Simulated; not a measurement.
# SrHfO3 (model cell, started as cubic perovskite with Hf in the octahedra): a soft mode frozen in

Which phase does SrHfO3 (model cell, started as cubic perovskite with Hf in the octahedra) fall into along its unstable mode, and how much energy does it gain?

Calculated with an electronic-structure code; DFT PBEsol, scalar-relativistic, plane waves, PAW; PAW set soft_1.

The structure was built from a prototype and need not be the compound's stable phase.

### 1. The starting structure

Symmetry: Pm-3m, No. 221, cubic system. Conventional cell: a = 4.106 Å, b = 4.106 Å, c = 4.106 Å, α = 90.00°, β = 90.00°, γ = 90.00°. Nearest to Sr lie 12 O at 2.90 Å. Hf has 6 O at 2.05 Å nearest. Nearest to O lie 2 Hf at 2.05 Å and 4 Sr at 2.90 Å. Farther neighbours and most contacts between anions are not listed.

Coordinates:

```cif
data_structure
_symmetry_space_group_name_H-M 'Pm-3m'
_symmetry_Int_Tables_number 221
_cell_length_a 4.1063
_cell_length_b 4.1063
_cell_length_c 4.1063
_cell_angle_alpha 90.000
_cell_angle_beta 90.000
_cell_angle_gamma 90.000
_cell_volume 69.24
loop_
_atom_site_label
_atom_site_type_symbol
_atom_site_symmetry_multiplicity
_atom_site_Wyckoff_symbol
_atom_site_fract_x
_atom_site_fract_y
_atom_site_fract_z
_atom_site_occupancy
Sr1 Sr 1 a 0.00000 0.00000 0.00000 1
Hf1 Hf 1 b 0.50000 0.50000 0.50000 1
O1 O 3 c 0.50000 0.50000 0.00000 1
```

### 2. The dispersion

The cell comes from relaxations at this level that are not shown. Stability and thermal properties need the whole zone. Linear response on a 4×4×4 q mesh gives force constants as far as a supercell of that size would, and the tensors from the zone-centre run are typed in so that the long-range dipole term is interpolated apart.

Input file input.yaml:

```yaml
crystal:
  lattice:
    - [4.1062890954, 0.0, 0.0]
    - [0.0, 4.1062890954, 0.0]
    - [0.0, 0.0, 4.1062890954]
  atoms:
    - { symbol: Sr, position: [0.0, 0.0, 0.0] }
    - { symbol: Hf, position: [0.5, 0.5, 0.5] }
    - { symbol: O, position: [0.5, 0.5, 0.0] }
    - { symbol: O, position: [0.5, 0.0, 0.5] }
    - { symbol: O, position: [0.0, 0.5, 0.5] }
kpoints:
  mp_grid: { grid: [8, 8, 8] }
hamiltonian:
  xc: pbesol
  pseudopotentials: { kind: paw, paw: { folder: soft_1 }, xc_functional: pbe }
scf:
  occupations: { method: fixed }
output:
  eigenvalues: true
phonons:
  method: dfpt
  qmesh: [4, 4, 4]
  temperatures: { t_max: 1000, t_step: 50 }
  qpath:
    path:
      - [[0.0, 0.0, 0.0], [0.0, 0.5, 0.0], [0.5, 0.5, 0.0], [0.0, 0.0, 0.0], [0.5, 0.5, 0.5], [0.0, 0.5, 0.0]]
      - [[0.5, 0.5, 0.5], [0.5, 0.5, 0.0]]
    npoints: 10
  non_analytic_term:
    high_frequency_dielectric_tensor: [[4.4716, 0.0, 0.0], [0.0, 4.4716, 0.0], [0.0, 0.0, 4.4716]]
    born_effective_charges:
      - { species: Sr, tensor: [[2.5895, 0.0, 0.0], [0.0, 2.5895, 0.0], [0.0, 0.0, 2.5895]] }
      - { species: Hf, tensor: [[5.7673, 0.0, 0.0], [0.0, 5.7673, 0.0], [0.0, 0.0, 5.7673]] }
      - { species: O, tensor: [[-1.8567, 0.0, 0.0], [0.0, -1.8567, 0.0], [0.0, 0.0, -4.6434]] }
      - { species: O, tensor: [[-1.8567, 0.0, 0.0], [0.0, -4.6434, 0.0], [0.0, 0.0, -1.8567]] }
      - { species: O, tensor: [[-4.6434, 0.0, 0.0], [0.0, -1.8567, 0.0], [0.0, 0.0, -1.8567]] }
    source: "zone-centre run at this cell"
```

Command:

```sh
> dft run input.yaml --threads 4 --pin off --max-ram 16384MiB --backend cpu --events-out ev --progress --plain --runs-dir out
```

Numbers of over 12 decimals in the logs are rounded to 6 here.

What it wrote:

```text
Engine: dft, aarch64-unknown-linux-gnu
Pseudopotentials: kind: paw
Pseudopotential: Sr, paw, valence charge 10, recommended cutoff 420 eV (normal), soft_1/Sr.paw
Pseudopotential: Hf, paw, valence charge 26, recommended cutoff 420 eV (normal), soft_1/Hf.paw
Pseudopotential: O, paw, valence charge 6, recommended cutoff 420 eV (normal), soft_1/O.paw
Functional definition: PBEsol
  exchange = pbesol_x
  correlation = pbesol_c
Crystal: 5 atoms, lattice volume = 69.239 Å³
Basis set: ecut = 420 eV, 1357 PW (Γ), exchange–correlation on 60×60×60 points (8 copies of the dense FFT grid, shifted against one another)
Bands: 33, of which v1, the nominal top of the filled ones, is band 27 counted from 1 (26 counted from 0)
Symmetry: 48 space group operations
k-points: 35 of 512
Non-local potential: Sr, projectors of the file, l = 0: 3, l = 1: 2, l = 2: 2
Non-local potential: Hf, projectors of the file, l = 0: 3, l = 1: 2, l = 2: 2, l = 3: 3
Non-local potential: O, projectors of the file, l = 0: 2, l = 1: 2, l = 2: 1
PAW form: soft (Blöchl's): semilocal exchange-correlation on the pseudo side does not see the compensation charge
PAW frozen core: Sr, regenerated for the run's functional, and the local potential with it (the file was generated under x = pbe(κ = 0.804, μ = 0.219515), c = pbe(β = 0.066725))
PAW frozen core: Hf, regenerated for the run's functional, and the local potential with it (the file was generated under x = pbe(κ = 0.804, μ = 0.219515), c = pbe(β = 0.066725))
PAW frozen core: O, regenerated for the run's functional, and the local potential with it (the file was generated under x = pbe(κ = 0.804, μ = 0.219515), c = pbe(β = 0.066725))
PAW one-centre angular grid: Sr, 110 points (default); XC on 64 Gauss nodes
PAW one-centre angular grid: Hf, 590 points (default); XC on 64 Gauss nodes
PAW one-centre angular grid: O, 110 points (default); XC on 64 Gauss nodes
Initial density: superposition of atomic densities (chi_scale 0.1, normalization cell, long waves kept (reshape's long-wave potential 0.00 eV rms))
Initial wavefunctions: pseudopotential atomic-orbital guess
Functional: x = pbesol(κ = 0.804, μ = 0.123457), c = pbesol(β = 0.046)
SCF iter   1: F=—  HF=-20784.020240 eV  |F-HF|=—  |Δ(HF+E_count)|=         —  Δρ=9.19e-2  dr2=4.77e0  ethr=3.10e-3  ⟨swp⟩=5.1  Hψ=4333  notcnv=0  defer=110
preconditioner: auto → Resta (q_TF=auto, 2.618 Å⁻¹)  ε∞=4.7  [insulator: Δε(μ)=2.194 eV  Ē_g=15.450 eV  n_scr=18 (ndim 8)  ℏωp=29.6 eV  f_vac=0.000  ε∞_Penn≈4.7]
SCF iter   2: F=—  HF=-20782.961010 eV  |F-HF|=—  |Δ(HF+E_count)|=    1.06e0  Δρ=3.39e-2  dr2=6.99e-1  ethr=3.10e-3  ⟨swp⟩=2.8  Hψ=2571  notcnv=0  defer=108
SCF iter   3: F=—  HF=-20782.799189 eV  |F-HF|=—  |Δ(HF+E_count)|=   1.62e-1  Δρ=1.87e-2  dr2=2.09e-1  ethr=1.29e-3  ⟨swp⟩=2.0  Hψ=1750  notcnv=0  defer=119
SCF iter   4: F=—  HF=-20782.772925 eV  |F-HF|=—  |Δ(HF+E_count)|=   2.63e-2  Δρ=6.12e-3  dr2=1.36e-2  ethr=3.88e-4  ⟨swp⟩=3.0  Hψ=2195  notcnv=0  defer=127
SCF iter   5: F=—  HF=-20782.779735 eV  |F-HF|=—  |Δ(HF+E_count)|=   6.81e-3  Δρ=2.40e-3  dr2=3.41e-3  ethr=2.51e-5  ⟨swp⟩=2.0  Hψ=1945  notcnv=0  defer=134
SCF iter   6: F=—  HF=-20782.780300 eV  |F-HF|=—  |Δ(HF+E_count)|=   5.66e-4  Δρ=4.08e-4  dr2=1.17e-4  ethr=6.32e-6  ⟨swp⟩=2.2  Hψ=2124  notcnv=0  defer=134
SCF iter   7: F=—  HF=-20782.780460 eV  |F-HF|=—  |Δ(HF+E_count)|=   1.60e-4  Δρ=1.60e-4  dr2=1.91e-5  ethr=2.16e-7  ⟨swp⟩=2.0  Hψ=2049  notcnv=0  defer=118
SCF iter   8: F=—  HF=-20782.780493 eV  |F-HF|=—  |Δ(HF+E_count)|=   3.25e-5  Δρ=5.23e-5  dr2=2.21e-6  ethr=3.54e-8  ⟨swp⟩=2.0  Hψ=1972  notcnv=0  defer=87
SCF iter   9: F=—  HF=-20782.780490 eV  |F-HF|=—  |Δ(HF+E_count)|=   2.60e-6  Δρ=1.11e-5  dr2=1.12e-7  ethr=4.10e-9  ⟨swp⟩=2.3  Hψ=1942  notcnv=0  defer=73
SCF iter  10: F=—  HF=-20782.780490 eV  |F-HF|=—  |Δ(HF+E_count)|=   3.17e-9  Δρ=1.62e-6  dr2=1.33e-9  ethr=2.07e-10  ⟨swp⟩=2.2  Hψ=1883  notcnv=0  defer=73
SCF iter  11: F=—  HF=-20782.780490 eV  |F-HF|=—  |Δ(HF+E_count)|=  6.11e-10  Δρ=2.57e-7  dr2=3.31e-11  ethr=2.47e-12  ⟨swp⟩=2.2  Hψ=2020  notcnv=0  defer=73
SCF iter  12: F=-20782.780490 eV  HF=-20782.780490 eV  |F-HF|=3.64e-12  |Δ(HF+E_count)|=  1.46e-11  Δρ=1.06e-7  dr2=4.90e-12  ethr=1.00e-12  ⟨swp⟩=15.6  Hψ=8012  notcnv=0
SCF 1 converged in 12 iterations: F = -20782.780490 eV  dr2 = 4.90e-12
  greatest PAW one-centre occupation: 0.999 electrons in one spin orbital (limit 2), on the Hf atom at site 1 (counted from 0), in its partial waves of l = 0
NSCF: frozen V_eff on 35 k-points
NSCF: frozen V_eff on 125 k-points
DFPT response loops at q = (0, 0, 0) (fractional): preconditioner auto → none (the input reference at scf.mixing.eps_inf says where Resta's filter doesn't serve); β = 0.50; Broyden in place of MSR1
NSCF: frozen V_eff on 400 k-points
DFPT response loops at q = (0, 0, 0.25) (fractional): preconditioner auto → Resta (q_TF=auto, 2.618 Å⁻¹)  ε∞=4.0 (no band partly filled); β = 1.00, the filter's whole step (`scf.mixing.beta` (0.50) is not read by the response loops at its default; to damp them type it under 1.00, their step now; it binds the ground state too); Broyden in place of MSR1
NSCF: frozen V_eff on 250 k-points
DFPT response loops at q = (0, 0, -0.5) (fractional): mixed as the last ones told, above
NSCF: frozen V_eff on 640 k-points
DFPT response loops at q = (0, 0.25, 0.25) (fractional): mixed as the last ones told, above
NSCF: frozen V_eff on 400 k-points
DFPT response loops at q = (0, 0.25, -0.5) (fractional): mixed as the last ones told, above
NSCF: frozen V_eff on 250 k-points
DFPT response loops at q = (0, -0.5, -0.5) (fractional): mixed as the last ones told, above
NSCF: frozen V_eff on 1024 k-points
DFPT response loops at q = (0.25, 0.25, 0.25) (fractional): preconditioner auto → none (the input reference at scf.mixing.eps_inf says where Resta's filter doesn't serve); β = 0.50; Broyden in place of MSR1
NSCF: frozen V_eff on 640 k-points
DFPT response loops at q = (0.25, 0.25, -0.5) (fractional): preconditioner auto → Resta (q_TF=auto, 2.618 Å⁻¹)  ε∞=4.0 (no band partly filled); β = 1.00, the filter's whole step (`scf.mixing.beta` (0.50) is not read by the response loops at its default; to damp them type it under 1.00, their step now; it binds the ground state too); Broyden in place of MSR1
NSCF: frozen V_eff on 400 k-points
DFPT response loops at q = (0.25, -0.5, -0.5) (fractional): mixed as the last ones told, above
NSCF: frozen V_eff on 250 k-points
DFPT response loops at q = (-0.5, -0.5, -0.5) (fractional): preconditioner auto → none (the input reference at scf.mixing.eps_inf says where Resta's filter doesn't serve); β = 0.50; Broyden in place of MSR1
SCF converged after 12 iterations
Free energy (F): -20782.780490 eV
Harris-Foulkes:  -20782.780490 eV  (|F-HF|=3.64e-12)
Internal energy: -20782.780490 eV  (E = F + TS)
E sigma→0 (E₀):  -20782.780490 eV
Fermi energy:    10.344958 eV
--- Per-component energies (eV) ---
  E_band       = -152.109326
  E_kinetic    = 1145.111014
  E_local      = -9516.775180  (includes V_loc(G=0)·N_el)
  E_nonlocal   = 464.287065
  E_hartree    = 4341.771169
  E_xc         = -651.961512
  E_vxc        = -684.173250  (∫ρ·V_xc dr)
  E_paw        = -10692.053112  (= ΣΔE_a)
  E_vpaw       = -244.103679  (= ΣTr[D̂ρ^β])
  E_aug_tail   = 0.002306  (compensation charges beyond the density's cutoff)
  E_ewald      = -5874.653509
  E_core_change = 1.491268  (= ΣΔE_core)
  E_smearing   = -0.000000  (= −TS)
  E_closure    = -0.000000  (closes the sum)
  Σ components = -20782.780490   (vs F -20782.780490, Δ=0.00e0)
--- Band table (eV; the first three rows and the last of 35) ---
  k-point 0: bands = [... 23 lower, 9.3641, 10.1688, 10.1688, 10.1688, 14.0688, 14.0688, 14.0688, 14.9097, ... 2 higher]
  k-point 1: bands = [... 23 lower, 9.2506, 9.6536, 10.1139, 10.1139, 14.1370, 14.4582, 14.4582, 15.2568, ... 2 higher]
  k-point 2: bands = [... 23 lower, 8.8338, 9.0007, 10.0325, 10.0325, 14.3197, 15.3857, 15.3857, 15.9444, ... 2 higher]
  k-point 34: bands = [... 23 lower, 6.8127, 10.3450, 10.3450, 10.3450, 16.5495, 16.5495, 16.5495, 18.6045, ... 2 higher]
--- Phonons (Γ-DFPT): 4 representative perturbations + reference (Σ response iterations 12) ---
  ASR residual: 8.733e-5 → 0.000e0 eV/Å²; symmetrization residual: 2.212e-6 eV/Å²
  ASR residual per site (eV/Å²): 4.91e-5 2.75e-5 8.73e-5 8.73e-5 8.73e-5
  Γ frequencies (cm⁻¹): -58.75 -58.75 -58.75 0.00 0.00 0.00 120.16 120.16 120.16 179.47 179.47 179.47 587.67 587.67 587.67
--- Phonons (arbitrary-q DFPT): 10 irreducible q on the 4×4×4 mesh ---
  q = [0.0000, 0.0000, 0.0000] (star 1, of the zone-centre solve; hermiticity 2.43e-7, symmetrization 4.92e-12): -58.75 -58.75 -58.75 -0.00 -0.00 0.00 120.16 120.16 120.16 179.47 179.47 179.47 587.67 587.67 587.67
  q = [0.0000, 0.0000, 0.2500] (star 6, 9 solved perturbations in 1560 linear systems a pass and spin channel, the states on 200 of 512 k-point pairs; hermiticity 2.02e-7, symmetrization 2.00e-12): -14.23 -14.23 51.58 51.58 114.11 144.63 149.16 153.07 153.07 201.88 201.88 360.90 583.82 583.82 777.64
  q = [0.0000, 0.0000, -0.5000] (star 3, 9 solved perturbations in 975 linear systems a pass and spin channel, the states on 125 of 512 k-point pairs; hermiticity 1.79e-7, symmetrization 1.46e-13): 46.17 46.17 64.77 64.77 144.49 156.89 156.89 170.93 176.88 240.47 240.47 372.11 579.61 579.61 798.22
  q = [0.0000, 0.2500, 0.2500] (star 12, 9 solved perturbations in 2460 linear systems a pass and spin channel, the states on 320 of 512 k-point pairs; hermiticity 1.12e-7, symmetrization 6.67e-14): -60.95 38.94 39.06 84.85 88.75 130.30 140.60 194.48 205.50 239.98 250.84 370.40 580.01 624.30 798.74
  q = [0.0000, 0.2500, -0.5000] (star 12, 15 solved perturbations on 200 of 512 k-point pairs; hermiticity 9.44e-8, symmetrization 6.16e-14): -85.77 43.05 55.92 61.66 96.89 134.41 171.40 200.84 241.11 259.02 286.45 379.30 575.86 631.05 818.36
  q = [0.0000, -0.5000, -0.5000] (star 3, 9 solved perturbations in 975 linear systems a pass and spin channel, the states on 125 of 512 k-point pairs; hermiticity 1.50e-7, symmetrization 4.68e-13): -163.56 -19.41 -19.41 63.97 104.61 166.96 166.96 241.82 241.82 301.89 301.89 386.78 571.77 649.77 838.41
  q = [0.2500, 0.2500, 0.2500] (star 8, 4 solved perturbations in 1376 linear systems a pass and spin channel, the states on 512 of 512 k-point pairs; hermiticity 4.24e-8, symmetrization 7.64e-13): -70.50 -39.10 -39.10 66.38 66.38 76.74 178.97 192.05 192.05 299.07 299.07 370.84 620.19 620.19 817.39
  q = [0.2500, 0.2500, -0.5000] (star 12, 9 solved perturbations in 2460 linear systems a pass and spin channel, the states on 320 of 512 k-point pairs; hermiticity 1.28e-7, symmetrization 1.75e-13): -108.26 -67.71 -17.47 57.97 59.78 80.58 182.17 186.06 238.74 314.86 327.49 375.25 616.02 632.64 835.18
  q = [0.2500, -0.5000, -0.5000] (star 6, 9 solved perturbations in 1560 linear systems a pass and spin channel, the states on 200 of 512 k-point pairs; hermiticity 1.22e-7, symmetrization 6.80e-14): -169.74 -93.22 -93.22 67.43 67.80 67.80 177.61 236.12 236.12 342.54 342.54 376.40 618.52 645.13 852.00
  q = [-0.5000, -0.5000, -0.5000] (star 1, 4 solved perturbations in 350 linear systems a pass and spin channel, the states on 125 of 512 k-point pairs; hermiticity 1.76e-7, symmetrization 3.33e-12): -175.82 -175.82 -175.82 68.27 68.27 68.27 230.32 230.32 230.32 365.51 365.51 365.51 640.43 640.43 866.04
  sum rule: each row above includes the acoustic sum rule's correction from the zone centre's row sums; it moved no ω² by more than (1.22 cm⁻¹)²
  mesh force constants: q→R imaginary residual 1.28e-18; ASR residual 8.733e-5 → 0.000e0 eV/Å²; symmetrization residual 1.776e-14 eV/Å²
  interpolated dispersion: 63 rows × 15 modes
  density of states and harmonic sums: on the 16×16×16 q-mesh, interpolated from the force constants of a 4×4×4 supercell (with the dipole–dipole term of supplied tensors)
  largest difference from the sums on the solved wave vectors: F 1.00e-1 eV, S 1.35e-4 and C_V 3.45e-5 eV/K
  zero-point energy: 0.239802 eV/cell   skipped modes (ω ≤ 0): 292, of them read as no rigid motion or as one in doubt: 289 (1.660e0 modes/cell left out, lowest -175.82 cm⁻¹)   left out of the sums: 1.11e-1 of the cell's modes: C_V's classical limit lies that fraction below 3 k_B per atom; for a crystal, a wire or a layer, F and S can be off by more, and a phonons.interpolated_qmesh denser along its periods is the remedy for the sampling
```

Run time: 18 min. Hardware: 4 threads of Arm Neoverse V1, shared host; peak memory 2.9 GiB.

This step gave:

| Quantity | Value |
| --- | --- |
| gap on the k-mesh | 3.724 eV |
| volume per atom | 13.85 Å³ |
| sum-rule residual before enforcement | 8.73e-5 eV/Å² |
| lowest frequency on the path | -175.8 cm⁻¹ |
| point group | m-3m |
| highest frequency on the path or at a solved wavevector | 866.0 cm⁻¹ |
| highest optical mode at the zone centre (no LO-TO term) | 587.7 cm⁻¹ |
| lowest optical zone-centre mode | -58.75 cm⁻¹ |
| lowest mode on the q mesh (acoustic modes at Γ apart) | -175.8 cm⁻¹ |

Frequencies (cm⁻¹) solved at each irreducible wavevector; negative means imaginary. Frequencies by wavevector, by row:

| q in reciprocal lattice units | star | mode 1 | mode 2 | mode 3 | mode 4 | mode 13 | mode 14 | mode 15 |
| --- | --- | --- | --- | --- | --- | --- | --- | --- |
| 0 0 0 | 1 | -58.8 | -58.8 | -58.8 | 0 | 587.7 | 587.7 | 587.7 |
| 0 0 0.25 | 6 | -14.2 | -14.2 | 51.6 | 51.6 | 583.8 | 583.8 | 777.6 |
| 0 0 -0.5 | 3 | 46.2 | 46.2 | 64.8 | 64.8 | 579.6 | 579.6 | 798.2 |
| 0 0.25 0.25 | 12 | -61 | 38.9 | 39.1 | 84.8 | 580 | 624.3 | 798.7 |
| 0 0.25 -0.5 | 12 | -85.8 | 43 | 55.9 | 61.7 | 575.9 | 631 | 818.4 |
| 0 -0.5 -0.5 | 3 | -163.6 | -19.4 | -19.4 | 64 | 571.8 | 649.8 | 838.4 |
| 0.25 0.25 0.25 | 8 | -70.5 | -39.1 | -39.1 | 66.4 | 620.2 | 620.2 | 817.4 |
| 0.25 0.25 -0.5 | 12 | -108.3 | -67.7 | -17.5 | 58 | 616 | 632.6 | 835.2 |
| 0.25 -0.5 -0.5 | 6 | -169.7 | -93.2 | -93.2 | 67.4 | 618.5 | 645.1 | 852 |
| -0.5 -0.5 -0.5 | 1 | -175.8 | -175.8 | -175.8 | 68.3 | 640.4 | 640.4 | 866 |

Interpolated from a 4×4×4 q mesh, with the LO-TO term (at Γ the limit along the path; where Γ stands inside the path, tables give the limit on arrival). The phonon branches at the labelled points (cm⁻¹):

| point | branch 1 | branch 2 | branch 3 | branch 4 | branch 12 | branch 13 | branch 14 | branch 15 |
| --- | --- | --- | --- | --- | --- | --- | --- | --- |
| Γ | -59 | -59 | 0 | 0 | 348 | 588 | 588 | 752 |
| halfway | -14 | -14 | 52 | 52 | 361 | 584 | 584 | 778 |
| X | 46 | 46 | 65 | 65 | 372 | 580 | 580 | 798 |
| halfway | -86 | 43 | 56 | 62 | 379 | 576 | 631 | 818 |
| M | -164 | -19 | -19 | 64 | 387 | 572 | 650 | 838 |
| halfway | -61 | 39 | 39 | 85 | 370 | 580 | 624 | 799 |
| Γ | -59 | -59 | 0 | 0 | 348 | 588 | 588 | 752 |
| halfway | -70 | -39 | -39 | 66 | 371 | 620 | 620 | 817 |
| R | -176 | -176 | -176 | 68 | 366 | 640 | 640 | 866 |
| halfway | -108 | -68 | -18 | 58 | 375 | 616 | 633 | 835 |
| X | 46 | 46 | 65 | 65 | 372 | 580 | 580 | 798 |
| jump to R | -176 | -176 | -176 | 68 | 366 | 640 | 640 | 866 |
| halfway | -170 | -93 | -93 | 67 | 376 | 618 | 645 | 852 |
| M | -164 | -19 | -19 | 64 | 387 | 572 | 650 | 838 |

Symmetry leaves 10 wavevectors to solve. The lowest mode among them, the acoustic zeros apart, lies at q = (-0.5, -0.5, -0.5) and is imaginary, 175.8i cm⁻¹, so the energy falls along it.

### 3. The mode frozen in, largest atomic shift 0 Å

The mode followed lies at q = (-0.5, -0.5, -0.5) with frequency 175.8i cm⁻¹ and is 3-fold degenerate, the softest among the wavevectors solved. At small amplitude the distorted cell has space group no. 167 by a symmetry search on the positions. The undistorted cell that holds it gives the zero of energy on the same k mesh.

System of this step: SrHfO3 (model cell, started as cubic perovskite with Hf in the octahedra). Symmetry: Pm-3m, No. 221, cubic system. Conventional cell: a = 4.106 Å, b = 4.106 Å, c = 4.106 Å, α = 90.00°, β = 90.00°, γ = 90.00°. Nearest to Sr lie 12 O at 2.90 Å. Nearest to Hf lie 6 O at 2.05 Å. Nearest to O lie 2 Hf at 2.05 Å and 4 Sr at 2.90 Å. Farther neighbours and most contacts between anions are not listed.

Input file input.yaml:

```yaml
crystal:
  lattice:
    - [4.1062890954, 4.1062890954, 0.0]
    - [4.1062890954, 0.0, 4.1062890954]
    - [4.1062890954, 0.0, -4.1062890954]
  atoms:
    - { symbol: Sr, position: [0.0, 0.0, 0.0] }
    - { symbol: Sr, position: [0.0, 0.5, 0.5] }
    - { symbol: Hf, position: [0.5, 0.25, 0.75] }
    - { symbol: Hf, position: [0.5, 0.75, 0.25] }
    - { symbol: O, position: [0.5, 0.0, 0.0] }
    - { symbol: O, position: [0.5, 0.5, 0.5] }
    - { symbol: O, position: [0.0, 0.5, 0.0] }
    - { symbol: O, position: [0.0, 0.0, 0.5] }
    - { symbol: O, position: [0.5, 0.0, 0.5] }
    - { symbol: O, position: [0.5, 0.5, 0.0] }
kpoints:
  mp_grid: { grid: [6, 6, 6] }
hamiltonian:
  xc: pbesol
  pseudopotentials: { kind: paw, paw: { folder: soft_1 }, xc_functional: pbe }
scf:
  occupations: { method: gaussian, width: 0.02 }
output:
  forces: true
  stress: true
  eigenvalues: true
```

What it wrote:

```text
[...]
Crystal: 10 atoms, lattice volume = 138.477 Å³
Basis set: ecut = 420 eV, 2733 PW (Γ), exchange–correlation on 80×80×80 points (8 copies of the dense FFT grid, shifted against one another)
Bands: 65, of which v1, the nominal top of the filled ones, is band 54 counted from 1 (53 counted from 0)
Symmetry: 96 space group operations
[...]
k-points: 16 of 216
[...]
k-point 0: bands = [... 50 lower, 10.1688, 10.3450, 10.3450, 10.3450, 14.0688, 14.0688, 14.0688, 14.9097, ... 5 higher]
  k-point 1: bands = [... 50 lower, 9.9441, 10.1775, 10.1775, 10.2718, 14.4147, 14.4306, 14.4306, 15.3645, ... 5 higher]
  k-point 2: bands = [... 50 lower, 9.5895, 9.8224, 9.8224, 10.0781, 15.1457, 15.1457, 15.3156, 16.2644, ... 5 higher]
  k-point 15: bands = [... 50 lower, 9.4232, 9.5665, 9.7880, 10.0773, 15.2339, 16.3554, 16.7054, 16.8807, ... 5 higher]
[key lines of the parts left out:]
SCF converged after 10 iterations
Free energy (F): -41565.561175 eV
Fermi energy:    12.206872 eV
P = ⅓ Tr σ = -0.0062 GPa (-0.062 kbar)
```

Wall time 3.7 s (4 threads); peak memory 0.56 GiB; 13 s of CPU time.

This step gave:

```
pressure                         : -0.006168 GPa
energy from the undistorted cell : 0 meV/atom
```

At this level the gap is 3.72 eV on the k-mesh of the self-consistent run, which can miss the band edges.

(Continued in part 2 of 3.)

[Logs are printed without paths, hosts, clocks, repeated set-up lines and the standing remarks that a program may print on its own settings, such as how far it seeks lower states.]

[Hosts, paths, dates, database ids (printed as entryN), source tags and the programs' standing remarks are cut or masked in the printed files.]
